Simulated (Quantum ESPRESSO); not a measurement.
## Collinear magnetic orders of FeSb with Quantum ESPRESSO

Wanted: the moments of FeSb and the energy of each order that was tried.

Main program and level: Quantum ESPRESSO 7.5; PBEsol; plane waves with GBRV 1.5 PBEsol potentials, no spin-orbit coupling.

The database entry behind the starting cell differs from later determinations by our own check (0.1 to 0.3 % short, probably kX units), so it need not match the best structure at ambient conditions.

## Step 1: Starting point

Symmetry: P6_3/mmc, No. 194, hexagonal system. Conventional cell: a = 4.060 Å, b = 4.060 Å, c = 5.130 Å, α = 90.00°, β = 90.00°, γ = 120.00°. Fe has 2 Fe at 2.56 Å and 6 Sb at 2.67 Å nearest. Nearest to Sb lie 6 Fe at 2.67 Å. Farther neighbours are not listed.

The cell comes from the Crystallography Open Database.

## Step 2: Run 1, typed as ferro ++

The signs are those of the starting moments on the seeded atoms, the atoms that are given a moment.

Contents of pw.in:

```
&CONTROL
  calculation = 'scf'
  prefix = 'pwscf'
  outdir = './tmp'
  pseudo_dir = './pseudo'
  disk_io = 'nowf'
/
&SYSTEM
  ibrav = 0
  celldm(1) = 8
  nat = 4
  ntyp = 2
  ecutwfc = 40
  ecutrho = 280
  nbnd = 43
  occupations = 'smearing'
  smearing = 'fd'
  degauss = 0.00734986
  nspin = 2
  starting_magnetization(1) = 0.175
  starting_magnetization(2) = 0
/
&ELECTRONS
  conv_thr = 8d-09
  electron_maxstep = 150
  mixing_beta = 0.3
/
ATOMIC_SPECIES
Fe     55.8450 fe_pbesol_v1.5.uspp.F.UPF
Sb    121.7600 sb_pbesol_v1.4.uspp.F.UPF
CELL_PARAMETERS alat
   0.9590360082476    0.0000000000000    0.0000000000000
  -0.4795180041238    0.8305495462947    0.0000000000000
   0.0000000000000    0.0000000000000    1.2117868774163
ATOMIC_POSITIONS crystal
Fe      0.0000000000    0.0000000000    0.0000000000
Fe      0.0000000000    0.0000000000    0.5000000000
Sb      0.3333333333    0.6666666667    0.2500000000
Sb      0.6666666667    0.3333333333    0.7500000000
K_POINTS automatic
10 10 8 0 0 0
```

The run is started by

```console
> OMP_NUM_THREADS=1 mpirun -n 4 pw.x -nk 4 -in pw.in > pw.out
```

What it wrote:

```text
Program PWSCF v.7.5 starts

     Message from routine setup:
     using ibrav=0 with symmetry is DISCOURAGED, use correct ibrav instead

     K-points division:     npool     =       4
     Subspace diagonalization in iterative solution of the eigenvalue problem:

     G-vector sticks info
     --------------------
     sticks:   dense  smooth     PW     G-vecs:    dense   smooth      PW
     Sum        1147     649    199                39093    16887    2763

     Using Slab Decomposition

     bravais-lattice index     =            0
     lattice parameter (alat)  =       8.0000  a.u.
     unit-cell volume          =     494.1931 (a.u.)^3
     number of atoms/cell      =            4
     number of atomic types    =            2
     number of electrons       =        62.00
     number of Kohn-Sham states=           43
     kinetic-energy cutoff     =      40.0000  Ry
     charge density cutoff     =     280.0000  Ry
     scf convergence threshold =      8.0E-09
     mixing beta               =       0.3000
     number of iterations used =            8  plain     mixing
     Exchange-correlation= SLA  PW   PSX  PSC
                           (   1   4  10   8   0   0   0)

     celldm(1)=   8.000000  celldm(2)=   0.000000  celldm(3)=   0.000000
     celldm(4)=   0.000000  celldm(5)=   0.000000  celldm(6)=   0.000000

     crystal axes: (cart. coord. in units of alat)
               a(1) = (   0.959036   0.000000   0.000000 )
               a(2) = (  -0.479518   0.830550   0.000000 )
               a(3) = (   0.000000   0.000000   1.211787 )

     reciprocal axes: (cart. coord. in units 2 pi/alat)
               b(1) = (  1.042714  0.602011 -0.000000 )
               b(2) = (  0.000000  1.204022  0.000000 )
               b(3) = (  0.000000 -0.000000  0.825228 )

     PseudoPot. # 1 for Fe read from file:
     fe_pbesol_v1.5.uspp.F.UPF
     Pseudo is Ultrasoft + core correction, Zval = 16.0
     Generated by new atomic code, or converted to UPF format
     Using radial grid of  861 points,  6 beta functions with:
                l(1) =   0
                l(2) =   0
                l(3) =   1
                l(4) =   1
                l(5) =   2
                l(6) =   2
     Q(r) pseudized with  8 coefficients,  rinner =    1.000   1.000   1.000
                                                       1.000   1.000

     PseudoPot. # 2 for Sb read from file:
     sb_pbesol_v1.4.uspp.F.UPF
     Pseudo is Ultrasoft + core correction, Zval = 15.0
     Generated by new atomic code, or converted to UPF format
     Using radial grid of  891 points,  6 beta functions with:
                l(1) =   0
                l(2) =   0
                l(3) =   1
                l(4) =   1
                l(5) =   2
                l(6) =   2
     Q(r) pseudized with  8 coefficients,  rinner =    1.350   1.350   1.350
                                                       1.350   1.350

     atomic species   valence    mass     pseudopotential
     Fe               16.00    55.84500     Fe( 1.00)
     Sb               15.00   121.76000     Sb( 1.00)

     Starting magnetic structure
     atomic species   magnetization
     Fe              0.175
     Sb              0.000

     24 Sym. Ops., with inversion, found (12 have fractional translation)

   Cartesian axes

     site n.     atom                  positions (alat units)
         1        Fe     tau(   1) = (   0.0000000   0.0000000   0.0000000  )
         2        Fe     tau(   2) = (   0.0000000   0.0000000   0.6058934  )
         3        Sb     tau(   3) = (  -0.0000000   0.5536997   0.3029467  )
         4        Sb     tau(   4) = (   0.4795180   0.2768498   0.9088402  )

     number of k points=    70  Fermi-Dirac smearing, width (Ry)=  0.0073
                       cart. coord. in units 2pi/alat
        k(    1) = (   0.0000000   0.0000000   0.0000000), wk =   0.0012500
        k(    2) = (   0.0000000   0.0000000   0.1031535), wk =   0.0025000
        k(    3) = (   0.0000000   0.0000000   0.2063069), wk =   0.0025000
        k(    4) = (   0.0000000   0.0000000   0.3094604), wk =   0.0025000
        k(    5) = (   0.0000000   0.0000000  -0.4126138), wk =   0.0012500
        [... 65 further k-points ...]

     Dense  grid:    39093 G-vectors     FFT dimensions: (  45,  45,  54)

     Smooth grid:    16887 G-vectors     FFT dimensions: (  32,  32,  40)

     Check: negative core charge=   -0.000026
     Generating pointlists ...
     new r_m :   0.2499 (alat units)  1.9994 (a.u.) for type    1
     new r_m :   0.2604 (alat units)  2.0828 (a.u.) for type    2

     Initial potential from superposition of free atoms

     starting charge      58.0000, renormalised to      62.0000
     Starting wfcs are   44 randomized atomic wfcs

     Self-consistent Calculation

     iteration #  1     ecut=    40.00 Ry     beta= 0.30
     Davidson diagonalization with overlap
     ethr =  1.00E-02,  avg # of iterations =  5.9

     total energy              =    -867.84293631 Ry
     estimated scf accuracy    <       8.43315474 Ry

     total magnetization       =     3.51 Bohr mag/cell
     absolute magnetization    =     4.08 Bohr mag/cell

     iteration #  2     ecut=    40.00 Ry     beta= 0.30
     Davidson diagonalization with overlap
     ethr =  1.00E-02,  avg # of iterations =  2.6

     total energy              =    -868.29647198 Ry
     estimated scf accuracy    <      11.03109996 Ry

     total magnetization       =     0.76 Bohr mag/cell
     absolute magnetization    =     1.37 Bohr mag/cell

     iteration #  3     ecut=    40.00 Ry     beta= 0.30
     Davidson diagonalization with overlap
     ethr =  1.00E-02,  avg # of iterations =  1.6

     total energy              =    -869.47549492 Ry
     estimated scf accuracy    <       0.71256762 Ry

     total magnetization       =     3.66 Bohr mag/cell
     absolute magnetization    =     4.24 Bohr mag/cell

     [... further iterations left out ...]

     iteration # 11     ecut=    40.00 Ry     beta= 0.30
     Davidson diagonalization with overlap
     ethr =  4.78E-08,  avg # of iterations =  1.9

     total energy              =    -869.59037453 Ry
     estimated scf accuracy    <       0.00000317 Ry

     total magnetization       =     3.27 Bohr mag/cell
     absolute magnetization    =     3.90 Bohr mag/cell

     iteration # 12     ecut=    40.00 Ry     beta= 0.30
     Davidson diagonalization with overlap
     ethr =  5.12E-09,  avg # of iterations =  2.0

     total energy              =    -869.59037518 Ry
     estimated scf accuracy    <       0.00000042 Ry

     total magnetization       =     3.28 Bohr mag/cell
     absolute magnetization    =     3.90 Bohr mag/cell

     iteration # 13     ecut=    40.00 Ry     beta= 0.30
     Davidson diagonalization with overlap
     ethr =  6.85E-10,  avg # of iterations =  2.5

     total energy              =    -869.59037588 Ry
     estimated scf accuracy    <       0.00000004 Ry

     total magnetization       =     3.27 Bohr mag/cell
     absolute magnetization    =     3.90 Bohr mag/cell

     iteration # 14     ecut=    40.00 Ry     beta= 0.30
     Davidson diagonalization with overlap
     ethr =  6.59E-11,  avg # of iterations =  1.8

     Magnetic moment per site  (integrated on atomic sphere of radius R)
     atom   1 (R=0.250)  charge= 14.6250  magn=  1.7523
     atom   2 (R=0.250)  charge= 14.6250  magn=  1.7523
     atom   3 (R=0.260)  charge= 12.1535  magn= -0.0689
     atom   4 (R=0.260)  charge= 12.1535  magn= -0.0689

     End of self-consistent calculation

     Number of k-points >= 100: set verbosity='high' to print the bands.

     the Fermi energy is    14.1828 ev

!    total energy              =    -869.59037592 Ry
     estimated scf accuracy    <          6.9E-09 Ry
     smearing contrib. (-TS)   =      -0.01140222 Ry
     internal energy E=F+TS    =    -869.57897370 Ry

     The total energy is F=E-TS. E is the sum of the following terms:
     one-electron contribution =    -440.18546616 Ry
     hartree contribution      =     255.89755669 Ry
     xc contribution           =    -145.15102875 Ry
     ewald contribution        =    -540.14003548 Ry

     total magnetization       =     3.27 Bohr mag/cell
     absolute magnetization    =     3.90 Bohr mag/cell

     convergence has been achieved in  14 iterations

=------------------------------------------------------------------------------=
   JOB DONE.
=------------------------------------------------------------------------------=
```

The job ended after 2 min (4 MPI ranks of Intel Xeon at 2.50GHz (Skylake/Cascade Lake), shared host; peak memory 0.62 GiB).

Spin moment in the atom's sphere by atom:

| atom | spin moment in the atom's sphere (μB) |
| --- | --- |
| Fe1 | 1.75 |
| Fe2 | 1.75 |
| Sb3 | -0.07 |
| Sb4 | -0.07 |

Read from the output:

| Item | Value |
| --- | --- |
| smearing term TS | 0.1551 eV |
| magnetization | 3.27 μB |
| absolute magnetization | 3.897 μB |
| final state | ferromagnetic |

(Part 1 of 2 ends here.)

[Logs and program files are shortened in this print: banners, set-up blocks, solver, clock and traceback lines can be left out without a mark of their own.]

[Logs are printed without paths, hosts, clocks, repeated set-up lines and the standing remarks that a program may print on its own settings, such as how far it seeks lower states.]

[Hosts, paths, dates, database ids (printed as entryN), source tags and the programs' standing remarks are cut or masked in the printed files.]

[Where a cell is said to come from a database of computed structures, the database is the Materials Project.]
